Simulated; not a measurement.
Entries from a set of simulations; values are calculated unless marked as measured.

```cif
data_pb
_symmetry_space_group_name_H-M 'P 1'
_symmetry_Int_Tables_number 1
_cell_length_a 9.9000
_cell_length_b 3.5002
_cell_length_c 24.0004
_cell_angle_alpha 90.000
_cell_angle_beta 90.000
_cell_angle_gamma 90.000
_cell_volume 831.65
loop_
_atom_site_label
_atom_site_type_symbol
_atom_site_fract_x
_atom_site_fract_y
_atom_site_fract_z
_atom_site_occupancy
Pb1 Pb 0.00000 0.00000 0.35416 1
Pb2 Pb 0.50000 0.00000 0.35416 1
Pb3 Pb 0.25000 0.50000 0.42708 1
Pb4 Pb 0.75000 0.50000 0.42708 1
Pb5 Pb 0.00000 0.00000 0.49921 1
Pb6 Pb 0.50000 0.00000 0.49581 1
Pb7 Pb 0.24389 0.50000 0.57023 1
Pb8 Pb 0.75611 0.50000 0.57023 1
Pb9 Pb 0.00000 0.00000 0.63644 1
_calc_subject 'Simulated STM of Pb(110)-(1x2) missing row'
_calc_method 'plane-wave DFT, r2SCAN, built-in PAW; Tersoff-Hamann images (and 3 further levels or steps)'
_calc_program 'unnamed code'
_calc_settings_of_one_run 'cutoff 500 eV, 6×18×1 k-mesh, Fermi-Dirac occupations, smearing width 0.05 eV, surface Pb(110)-(1x2) missing row, biases (-0.05, -0.4, -1.2, 0.05, 0.4, 1.2) V, heights (3, 4.5) Å'
_calc_cost '6 runs, 4.3 min in all on 4 threads of AMD EPYC 9R45, shared host (the runs of this entry)'
_calc_notes 'The program’s warnings: published levels not confirmed and xc potential rough in thin density. Windows of 0.1 eV or less hold few states of the mesh, so their images are sensitive to sampling. The in-plane cell was held at the value typed in, not relaxed. Spin-orbit coupling is left out, which matters for the bands of elements this heavy.'
_calc_work_function '3.75 eV'
_calc_filled_states_sample_bias_minus_0p05_v_setpoint_the_mean_density_at_4p5_a 'corrugation 2.2 Å, highest 1.7 Å off the nearest upper atom (Pb)'
_calc_filled_states_sample_bias_minus_0p4_v_setpoint_the_mean_density_at_3_a 'corrugation 1.7 Å, highest over Pb'
_calc_filled_states_sample_bias_minus_0p4_v_setpoint_the_mean_density_at_4p5_a 'corrugation 1.1 Å, highest over Pb'
_calc_filled_states_sample_bias_minus_1p2_v_setpoint_the_mean_density_at_4p5_a 'corrugation 1.6 Å, highest over Pb'
_calc_empty_states_sample_bias_plus_0p4_v_setpoint_the_mean_density_at_4p5_a 'corrugation 2.2 Å, highest over Pb'
_calc_empty_states_sample_bias_plus_1p2_v_setpoint_the_mean_density_at_4p5_a 'corrugation 1.7 Å, highest over Pb'
```

[Logs are printed without paths, hosts, clocks, repeated set-up lines and the standing remarks that a program may print on its own settings, such as how far it seeks lower states.]

[Hosts, paths, dates, database ids (printed as entryN), source tags and the programs' standing remarks are cut or masked in the printed files.]
